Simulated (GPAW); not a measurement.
## Ballistic transport through a W chain with a Ti atom on top of one atom, from relaxation to T(E)

How well does a W chain with a Ti atom on top of one atom conduct once its atoms have relaxed, and how much do cheaper levels lose?

Main program and level: GPAW 26.7.0; GPAW LCAO, PAW setups; relaxation of the junction within the symmetry of its start, lead ends held, in the first sound run; inputs show where later runs differ.

## Step 1: Starting point

The cell holds 18 atoms: 17 W and 1 Ti. Its edges and angles: a = 9.000 Å, b = 9.000 Å, c = 38.250 Å, α = 90.0°, β = 90.0°, γ = 90.0°. Regions: left lead, 8 atoms (8 W); channel, 2 atoms (1 W and 1 Ti); right lead, 8 atoms (8 W). Vacuum lies along a and b. The structure is stacked along c, and the current runs across the ab planes.

## Step 2: Relaxation

Transmission follows bond lengths closely, so the atoms between the held lead ends are relaxed first, within whatever symmetry the start has.

run.py reads:

```python
import json
from ase import Atoms
from ase.constraints import FixAtoms
from ase.optimize import BFGS
from gpaw import GPAW, FermiDirac

device = Atoms(
    ['W', 'W', 'W', 'W', 'W', 'W', 'W', 'W', 'W', 'Ti', 'W', 'W', 'W', 'W', 'W', 'W', 'W', 'W'],
    positions=[
        [4.50000, 4.50000, 1.12500],
        [4.50000, 4.50000, 3.37500],
        [4.50000, 4.50000, 5.62500],
        [4.50000, 4.50000, 7.87500],
        [4.50000, 4.50000, 10.12500],
        [4.50000, 4.50000, 12.37500],
        [4.50000, 4.50000, 14.62500],
        [4.50000, 4.50000, 16.87500],
        [4.50000, 4.50000, 19.12500],
        [6.60120, 4.50000, 19.12500],
        [4.50000, 4.50000, 21.37500],
        [4.50000, 4.50000, 23.62500],
        [4.50000, 4.50000, 25.87500],
        [4.50000, 4.50000, 28.12500],
        [4.50000, 4.50000, 30.37500],
        [4.50000, 4.50000, 32.62500],
        [4.50000, 4.50000, 34.87500],
        [4.50000, 4.50000, 37.12500]],
    cell=[[9.0, 0.0, 0.0], [0.0, 9.0, 0.0], [0.0, 0.0, 38.25]],
    pbc=True)

device.set_constraint(FixAtoms([0, 1, 2, 3, 4, 5, 6, 11, 12, 13, 14, 15, 16, 17]))
device.calc = GPAW(mode='lcao', basis='dzp', xc='PBE', h=0.18,
                   kpts={'size': (1, 1, 2), 'gamma': True},
                   symmetry={'tolerance': 1e-3, 'extra_ids': [1, 1, 1, 1, 1, 1, 1, 0, 0, 0, 0, 1, 1, 1, 1, 1, 1, 1]},
                   occupations=FermiDirac(0.1), maxiter=250,
                   mixer=dict(beta=0.1, nmaxold=8, weight=100.0),
                   convergence=dict(density=0.0001), txt='relax.txt')
path = []
opt = BFGS(device, maxstep=0.15)
opt.attach(lambda: path.append((device.get_potential_energy(), device.positions.tolist(), device.get_forces().tolist())))
relaxed = bool(opt.run(fmax=0.05, steps=50))
json.dump(dict(relaxed=relaxed, path=path, positions=device.positions.tolist(), moments=device.get_magnetic_moments().tolist(),
               forces=device.get_forces(apply_constraint=False).tolist()), open('result.json', 'w'))
```

Started as:

```bash
OMP_NUM_THREADS=1 OPENBLAS_NUM_THREADS=1 python run.py
```

The program printed:

```text
Step          Energy          fmax
BFGS:    0      -95.354997        3.207747
BFGS:    1      -95.611236        1.643058
BFGS:    2      -95.702756        0.843597
BFGS:    3      -95.767633        1.264371
BFGS:    4      -96.001863        2.801537
BFGS:    5      -96.223764        4.294972
BFGS:    6      -96.396423        5.092190
BFGS:    7      -96.646928        4.797477
BFGS:    8      -97.546570        2.977880
BFGS:    9      -98.063161        1.391493
BFGS:   10      -98.114835        1.339385
BFGS:   11      -98.447477        0.341562
BFGS:   12      -98.393265        0.915722
BFGS:   13      -98.464376        0.141884
BFGS:   14      -98.465326        0.119927
BFGS:   15      -98.466251        0.145508
BFGS:   16      -98.468025        0.139858
BFGS:   17      -98.482807        0.733182
BFGS:   18      -98.500003        0.517541
BFGS:   19      -98.546325        0.332640
BFGS:   20      -98.569538        0.316859
BFGS:   21      -98.574382        0.110632
BFGS:   22      -98.574850        0.037876
```

Run time: 62 min. Hardware: 1 thread of Arm Neoverse V1, shared host; peak memory 2 GiB.

Relaxation path (22 of 23):

| step | energy less that of the first step (eV) | largest force (eV/Å) |
| --- | --- | --- |
| 1 | 0.0000 | 3.2077 |
| 2 | -0.2560 | 1.6431 |
| 3 | -0.3460 | 0.8436 |
| 4 | -0.4083 | 1.2644 |
| 5 | -0.6316 | 2.8015 |
| 6 | -0.8498 | 4.2950 |
| 7 | -1.0240 | 5.0922 |
| 8 | -1.2725 | 4.7975 |
| 9 | -2.1603 | 2.9779 |
| 10 | -2.6785 | 1.3915 |
| 11 | -2.7262 | 1.3394 |
| 13 | -3.0080 | 0.9157 |
| 14 | -3.0732 | 0.1419 |
| 15 | -3.0743 | 0.1199 |
| 16 | -3.0758 | 0.1455 |
| 17 | -3.0777 | 0.1399 |
| 18 | -3.0966 | 0.7332 |
| 19 | -3.1127 | 0.5175 |
| 20 | -3.1575 | 0.3326 |
| 21 | -3.1801 | 0.3169 |
| 22 | -3.1849 | 0.1106 |
| 23 | -3.1858 | 0.0379 |

The atoms that moved most (Å):

| atom | dx | dy | dz | length |
| --- | --- | --- | --- | --- |
| W8 | 1.036 | 0.000 | 0.267 | 1.070 |
| W11 | 1.036 | 0.000 | -0.267 | 1.070 |
| W9 | -0.297 | 0.000 | 0.000 | 0.297 |
| Ti10 | 0.236 | 0.000 | 0.000 | 0.236 |

Final coordinates:

```cif
data_structure
_symmetry_space_group_name_H-M 'P 1'
_symmetry_Int_Tables_number 1
_cell_length_a 9.0000
_cell_length_b 9.0000
_cell_length_c 38.2500
_cell_angle_alpha 90.000
_cell_angle_beta 90.000
_cell_angle_gamma 90.000
_cell_volume 3098.25
loop_
_atom_site_label
_atom_site_type_symbol
_atom_site_fract_x
_atom_site_fract_y
_atom_site_fract_z
_atom_site_occupancy
W1 W 0.50000 0.50000 0.02941 1
W2 W 0.50000 0.50000 0.08824 1
W3 W 0.50000 0.50000 0.14706 1
W4 W 0.50000 0.50000 0.20588 1
W5 W 0.50000 0.50000 0.26471 1
W6 W 0.50000 0.50000 0.32353 1
W7 W 0.50000 0.50000 0.38235 1
W8 W 0.61510 0.50000 0.44815 1
W9 W 0.46699 0.50000 0.50000 1
Ti10 Ti 0.75974 0.50000 0.50000 1
W11 W 0.61510 0.50000 0.55185 1
W12 W 0.50000 0.50000 0.61765 1
W13 W 0.50000 0.50000 0.67647 1
W14 W 0.50000 0.50000 0.73529 1
W15 W 0.50000 0.50000 0.79412 1
W16 W 0.50000 0.50000 0.85294 1
W17 W 0.50000 0.50000 0.91176 1
W18 W 0.50000 0.50000 0.97059 1
```

The relaxation lowered the energy of the cell by 3.19 eV (energies extrapolated to zero smearing; the optimiser's log prints free energies). The largest force left on a free atom is 0.038 eV/Å.

## Step 3: GPAW, dzp

Localised orbitals split the wire into layers that couple to their neighbours alone, which is what the Green's function method needs; double zeta with polarisation is the usual level for numbers.

This step: GPAW LCAO, PAW setups; Landauer transmission from Green's functions with principal layers (ASE), zero bias (GPAW 26.7.0).

run.py reads:

```python
import json
import numpy as np
from ase import Atoms
from ase.transport.calculators import TransportCalculator
from gpaw import GPAW, FermiDirac
from gpaw.lcao.tools import get_lcao_hamiltonian
from scipy.linalg import eigh

# The junction with lead layers at both ends, along the third cell vector
device = Atoms(
    ['W', 'W', 'W', 'W', 'W', 'W', 'W', 'W', 'W', 'Ti', 'W', 'W', 'W', 'W', 'W', 'W', 'W', 'W'],
    positions=[
        [4.50000, 4.50000, 1.12500],
        [4.50000, 4.50000, 3.37500],
        [4.50000, 4.50000, 5.62500],
        [4.50000, 4.50000, 7.87500],
        [4.50000, 4.50000, 10.12500],
        [4.50000, 4.50000, 12.37500],
        [4.50000, 4.50000, 14.62500],
        [5.53590, 4.50000, 17.14168],
        [4.20288, 4.50000, 19.12500],
        [6.83764, 4.50000, 19.12500],
        [5.53590, 4.50000, 21.10832],
        [4.50000, 4.50000, 23.62500],
        [4.50000, 4.50000, 25.87500],
        [4.50000, 4.50000, 28.12500],
        [4.50000, 4.50000, 30.37500],
        [4.50000, 4.50000, 32.62500],
        [4.50000, 4.50000, 34.87500],
        [4.50000, 4.50000, 37.12500]],
    cell=[[9.0, 0.0, 0.0], [0.0, 9.0, 0.0], [0.0, 0.0, 38.25]],
    pbc=True)

# One principal layer of the lead: the first 5 atoms of the device
lead = Atoms(
    ['W', 'W', 'W', 'W', 'W'],
    positions=[
        [4.50000, 4.50000, 1.12500],
        [4.50000, 4.50000, 3.37500],
        [4.50000, 4.50000, 5.62500],
        [4.50000, 4.50000, 7.87500],
        [4.50000, 4.50000, 10.12500]],
    cell=[[9.0, 0.0, 0.0], [0.0, 9.0, 0.0], [0.0, 0.0, 11.25]],
    pbc=True)

settings = dict(mode='lcao', basis='dzp', xc='PBE', h=0.2,
                occupations=FermiDirac(0.1), maxiter=250,
                mixer=dict(beta=0.1, nmaxold=8, weight=100.0),
                convergence=dict(density=0.0001))
energies = np.arange(-2, 2 + 1e-9, 0.025)
eta = 0.0001
n1, n2 = 1, 1
# k and -k transmit alike, so half of the mesh across the current serves
mesh = [(i, j) for i in range(n1) for j in range(n2) if (i, j) <= (-i % n1, -j % n2)]
weights = np.array([1 if (i, j) == (-i % n1, -j % n2) else 2 for i, j in mesh]) / (n1 * n2)

# [... helper functions left out ...]
fermi_lead = ground_state(lead, (1, 1, 10), 'lead.txt')
fermi_device = ground_state(device, (1, 1, 2), 'device.txt')
# [... loop over the mesh left out, but for ...]
        # Shift the lead onto the potential of the device's first layer
        shift = ((H[:, 0, 0] - H0[:, 0, 0]) / S0[0, 0]).real.mean()
# [...]
kT = 8.617333e-5 * 300
bias = [0.1, 0.2, 0.5, 1.0, 1.5, 2.0]
# [... integrals and printing left out ...]
```

The program printed:

```text
basis functions: device 522, principal layer 145
Fermi level: lead -2.6609 eV, device -2.4476 eV; lead shifted by -0.0005 eV
largest coupling past the next layer 7.88e-06 eV, largest misfit of the first layer 0.040 eV
  E-E_F (eV)   T (one spin)  [channel counts left out]
    -2.000    9.6372e-01
    -1.975    9.9518e-01
    -1.950    1.0313e+00
    -1.925    1.0712e+00
    -1.900    1.1152e+00
    -1.875    1.1657e+00
    -1.850    1.2283e+00
    -1.825    1.3162e+00
    -1.800    1.4611e+00
    -1.775    1.7341e+00
    -1.750    2.0410e+00
    -1.725    1.5711e+00
    -1.700    1.1995e+00
    -1.675    1.1069e+00
    -1.650    1.0909e+00
    -1.625    1.0957e+00
[...]
1.825    5.5001e-01
     1.850    5.5431e-01
     1.875    5.9303e-01
     1.900    6.4903e-01
     1.925    7.1154e-01
     1.950    7.7712e-01
     1.975    8.4358e-01
     2.000    9.0877e-01
conductance at 300 K: 2.4442 G0 a cell; thermopower 1.006 uV/K
current from the zero-bias T(E) at 0.1 V: 18.846 uA
current from the zero-bias T(E) at 0.2 V: 37.209 uA
current from the zero-bias T(E) at 0.5 V: 88.635 uA
current from the zero-bias T(E) at 1.0 V: 156.17 uA
current from the zero-bias T(E) at 1.5 V: 208.26 uA
current from the zero-bias T(E) at 2.0 V: 272.35 uA
```

It took 5.1 min on 1 thread; peak memory 1.6 GiB.

This step gave:

```
conductance                                    : 2.444 G₀
largest coupling past the next principal layer : 7.88e-6 eV
largest misfit of the first principal layer    : 0.04048 eV
shift that aligns the lead                     : -4.53e-4 eV
basis functions of the junction                : 522
basis functions of a principal layer           : 145
transmission at the Fermi level (one spin)     : 2.482
```

One spin. Table of transmission, zone mean by energy, zero at the Fermi level:

energy (eV), transmission, zone mean and a bar from the least value:
```
   -2.000       0.96 ####
   -1.900       1.12 ######
   -1.800       1.46 ###########
   -1.750       2.04 ###################
   -1.700       1.20 ########
   -1.600       1.11 ######
   -1.500       1.17 #######
   -1.400       1.25 ########
   -1.300       1.40 ##########
   -1.200       1.68 ##############
   -1.100       1.95 ##################
   -1.000       2.27 ######################
   -0.950       2.34 #######################
   -0.900       2.21 #####################
   -0.800       1.79 ################
   -0.700       1.57 #############
   -0.600       1.47 ###########
   -0.500       1.45 ###########
   -0.400       1.49 ###########
   -0.300       1.61 #############
   -0.200       1.88 #################
   -0.100       2.33 #######################
    0.000       2.48 #########################
    0.100       2.32 #######################
    0.200       2.47 #########################
    0.250       2.56 ##########################
    0.300       2.48 #########################
    0.400       1.75 ###############
    0.500       1.28 #########
    0.600       1.13 #######
    0.700       1.11 ######
    0.800       1.16 #######
    0.900       1.28 #########
    1.000       1.46 ###########
    1.100       1.70 ##############
    1.200       1.99 ##################
    1.250       2.84 ##############################
    1.300       2.01 ###################
    1.400       1.74 ###############
    1.500       1.51 ############
    1.600       1.61 #############
    1.625       1.69 ##############
    1.700       1.00 #####
    1.800       0.66 
    1.900       0.65 
    2.000       0.91 ####
```

Not self-consistent under bias; the bias window is split evenly. The current through one cell, from the zero-bias transmission by bias:

| bias (V) | current through one cell, from the zero-bias transmission (μA) |
| --- | --- |
| 0.100 | 18.8 |
| 0.200 | 37.2 |
| 0.500 | 88.6 |
| 1.000 | 156 |
| 1.500 | 208 |
| 2.000 | 272 |

Transmission of the three most open eigenchannels against energy, zero at the Fermi level:

| energy (eV) | channel 1 | channel 2 | channel 3 |
| --- | --- | --- | --- |
| -2.000 | 0.657 | 0.172 | 0.103 |
| -1.900 | 0.792 | 0.188 | 0.102 |
| -1.800 | 0.888 | 0.442 | 0.0917 |
| -1.700 | 0.944 | 0.129 | 0.0801 |
| -1.600 | 0.975 | 0.0703 | 0.0577 |
| -1.500 | 0.991 | 0.0750 | 0.0632 |
| -1.400 | 0.998 | 0.103 | 0.0944 |
| -1.300 | 0.996 | 0.203 | 0.148 |
| -1.200 | 0.974 | 0.445 | 0.203 |
| -1.100 | 0.896 | 0.870 | 0.110 |
| -1.000 | 0.967 | 0.942 | 0.339 |
| -0.900 | 0.946 | 0.631 | 0.599 |
| -0.800 | 0.846 | 0.470 | 0.424 |
| -0.700 | 0.846 | 0.342 | 0.314 |
| -0.600 | 0.857 | 0.299 | 0.232 |
| -0.500 | 0.867 | 0.284 | 0.200 |
| -0.400 | 0.876 | 0.306 | 0.202 |
| -0.300 | 0.881 | 0.387 | 0.230 |
| -0.200 | 0.883 | 0.580 | 0.284 |
| -0.100 | 0.912 | 0.882 | 0.370 |
| 0.000 | 0.895 | 0.880 | 0.492 |
| 0.100 | 0.879 | 0.664 | 0.473 |
| 0.200 | 0.889 | 0.859 | 0.457 |
| 0.300 | 0.913 | 0.842 | 0.568 |
| 0.400 | 0.896 | 0.475 | 0.278 |
| 0.500 | 0.902 | 0.222 | 0.0795 |
| 0.600 | 0.912 | 0.135 | 0.0355 |
| 0.700 | 0.924 | 0.122 | 0.0274 |
| 0.800 | 0.939 | 0.163 | 0.0292 |
| 0.900 | 0.958 | 0.261 | 0.0286 |
| 1.000 | 0.980 | 0.419 | 0.0288 |
| 1.100 | 0.997 | 0.623 | 0.0312 |
| 1.200 | 0.975 | 0.808 | 0.147 |
| 1.300 | 0.927 | 0.852 | 0.173 |
| 1.400 | 0.990 | 0.623 | 0.0764 |
| 1.500 | 0.979 | 0.332 | 0.172 |
| 1.600 | 0.786 | 0.745 | 0.0486 |
| 1.700 | 0.593 | 0.379 | 0.0194 |
| 1.800 | 0.543 | 0.104 | 0.0120 |
| 1.900 | 0.596 | 0.0528 | 1.2e-6 |
| 2.000 | 0.850 | 0.0586 | 1.1e-6 |

Couplings past the next layer reach 7.9e-6 eV, small enough to drop; the matrix elements of the cell's first layer differ from the bulk lead's by up to 0.040 eV. That layer keeps its own values in the calculation, and only beyond it is the lead taken as perfect. The Fermi levels of lead and junction count from different zeros of potential, one for each periodic cell; with both set to zero, the small remaining shift is what aligns them. Without spin-orbit coupling, which is large for these atoms, channel counts and T are those of the scalar-relativistic bands. By hand: G = 2.444 × 77.48 μS = 189 μS, a resistance of 5.28 kΩ; at 0.1 V a linear junction would pass 18.9 μA, and the integral over the bias window gives 18.8 μA.

## Step 4: GPAW, szp: basis = "szp(dzp)"

One radial function a shell plus polarisation makes the matrices smaller; the question is what that costs.

run.py: that of step 3 with these lines changed.

```diff
@@ -45,3 +45,3 @@
 
-settings = dict(mode='lcao', basis='dzp', xc='PBE', h=0.2,
+settings = dict(mode='lcao', basis='szp(dzp)', xc='PBE', h=0.2,
                 occupations=FermiDirac(0.1), maxiter=250,
```

The program printed:

```text
basis functions: device 288, principal layer 80
Fermi level: lead -2.6334 eV, device -2.4071 eV; lead shifted by -0.0087 eV
largest coupling past the next layer 7.88e-06 eV, largest misfit of the first layer 0.043 eV
  E-E_F (eV)   T (one spin)  [channel counts left out]
    -2.000    1.0180e+00
    -1.975    1.0589e+00
    -1.950    1.1015e+00
    -1.925    1.1477e+00
    -1.900    1.2022e+00
    -1.875    1.2749e+00
    -1.850    1.3883e+00
    -1.825    1.5984e+00
    -1.800    1.9617e+00
    -1.775    1.8153e+00
    -1.750    1.2842e+00
    -1.725    1.1252e+00
    -1.700    1.0903e+00
    -1.675    1.0885e+00
    -1.650    1.0963e+00
    -1.625    1.1074e+00
[...]
1.825    5.6986e-01
     1.850    5.4577e-01
     1.875    5.7958e-01
     1.900    6.3184e-01
     1.925    6.9366e-01
     1.950    7.6156e-01
     1.975    8.3322e-01
     2.000    9.0632e-01
conductance at 300 K: 2.3366 G0 a cell; thermopower 2.806 uV/K
current from the zero-bias T(E) at 0.1 V: 18.017 uA
current from the zero-bias T(E) at 0.2 V: 35.564 uA
current from the zero-bias T(E) at 0.5 V: 84.449 uA
current from the zero-bias T(E) at 1.0 V: 150.52 uA
current from the zero-bias T(E) at 1.5 V: 201.03 uA
current from the zero-bias T(E) at 2.0 V: 262.97 uA
```

It took 2.5 min on 1 thread; peak memory 1.5 GiB.

Numbers from this step:

```
conductance                                 : 2.337 G₀
largest misfit of the first principal layer : 0.04270 eV
shift that aligns the lead                  : -0.008692 eV
basis functions of the junction             : 288
basis functions of a principal layer        : 80
transmission at the Fermi level (one spin)  : 2.371
```

One spin. Table of transmission, zone mean by energy, zero at the Fermi level:

energy (eV), transmission, zone mean and a bar from the least value:
```
   -2.000       1.02 ####
   -1.800       1.96 ####################
   -1.600       1.12 ######
   -1.400       1.26 ########
   -1.200       1.62 ##############
   -1.000       2.30 #########################
   -0.975       2.32 ##########################
   -0.800       1.67 ###############
   -0.600       1.42 ###########
   -0.400       1.44 ###########
   -0.200       1.83 #################
   -0.050       2.42 ###########################
    0.000       2.37 ##########################
    0.200       2.28 #########################
    0.275       2.39 ###########################
    0.400       1.79 #################
    0.600       1.12 ######
    0.800       1.15 ######
    1.000       1.42 ###########
    1.200       2.02 #####################
    1.250       2.59 ##############################
    1.400       1.77 ################
    1.600       1.45 ###########
    1.800       0.78 
    2.000       0.91 ##
```

Not self-consistent under bias; the bias window is split evenly. The current through one cell, from the zero-bias transmission by bias:

| bias (V) | current through one cell, from the zero-bias transmission (μA) |
| --- | --- |
| 0.100 | 18.0 |
| 0.200 | 35.6 |
| 0.500 | 84.4 |
| 1.000 | 151 |
| 1.500 | 201 |
| 2.000 | 263 |

Table of transmission of the three most open eigenchannels by energy, zero at the Fermi level:

| energy (eV) | channel 1 | channel 2 | channel 3 |
| --- | --- | --- | --- |
| -2.000 | 0.725 | 0.167 | 0.0975 |
| -1.900 | 0.849 | 0.226 | 0.0933 |
| -1.800 | 0.921 | 0.919 | 0.0823 |
| -1.700 | 0.962 | 0.0714 | 0.0474 |
| -1.600 | 0.985 | 0.0627 | 0.0599 |
| -1.500 | 0.996 | 0.0793 | 0.0564 |
| -1.400 | 0.998 | 0.108 | 0.0965 |
| -1.300 | 0.992 | 0.199 | 0.148 |
| -1.200 | 0.963 | 0.431 | 0.176 |
| -1.100 | 0.914 | 0.854 | 0.0750 |
| -1.000 | 0.995 | 0.950 | 0.339 |
| -0.900 | 0.892 | 0.636 | 0.531 |
| -0.800 | 0.822 | 0.425 | 0.381 |
| -0.700 | 0.832 | 0.341 | 0.253 |
| -0.600 | 0.846 | 0.301 | 0.203 |
| -0.500 | 0.854 | 0.286 | 0.182 |
| -0.400 | 0.859 | 0.308 | 0.189 |
| -0.300 | 0.862 | 0.388 | 0.218 |
| -0.200 | 0.862 | 0.584 | 0.272 |
| -0.100 | 0.924 | 0.862 | 0.359 |
| 0.000 | 0.863 | 0.861 | 0.485 |
| 0.100 | 0.869 | 0.665 | 0.421 |
| 0.200 | 0.915 | 0.843 | 0.294 |
| 0.300 | 0.972 | 0.853 | 0.410 |
| 0.400 | 0.901 | 0.576 | 0.220 |
| 0.500 | 0.902 | 0.241 | 0.0670 |
| 0.600 | 0.912 | 0.131 | 0.0279 |
| 0.700 | 0.925 | 0.113 | 0.0308 |
| 0.800 | 0.942 | 0.152 | 0.0287 |
| 0.900 | 0.963 | 0.240 | 0.0259 |
| 1.000 | 0.986 | 0.374 | 0.0251 |
| 1.100 | 0.998 | 0.543 | 0.0423 |
| 1.200 | 0.970 | 0.717 | 0.295 |
| 1.300 | 0.870 | 0.869 | 0.140 |
| 1.400 | 0.978 | 0.687 | 0.0647 |
| 1.500 | 0.970 | 0.410 | 0.142 |
| 1.600 | 0.695 | 0.666 | 0.0678 |
| 1.700 | 0.668 | 0.292 | 0.0245 |
| 1.800 | 0.672 | 0.0954 | 0.0151 |
| 1.900 | 0.567 | 0.0645 | 4.3e-7 |
| 2.000 | 0.828 | 0.0785 | 3.9e-7 |

The conductance, 2.34 G₀, lies 4.4 % below that of the dzp run.

(Part 1 of 2 ends here.)

[Logs are printed without paths, hosts, clocks, repeated set-up lines and the standing remarks that a program may print on its own settings, such as how far it seeks lower states.]

[Hosts, paths, dates, database ids (printed as entryN), source tags and the programs' standing remarks are cut or masked in the printed files.]
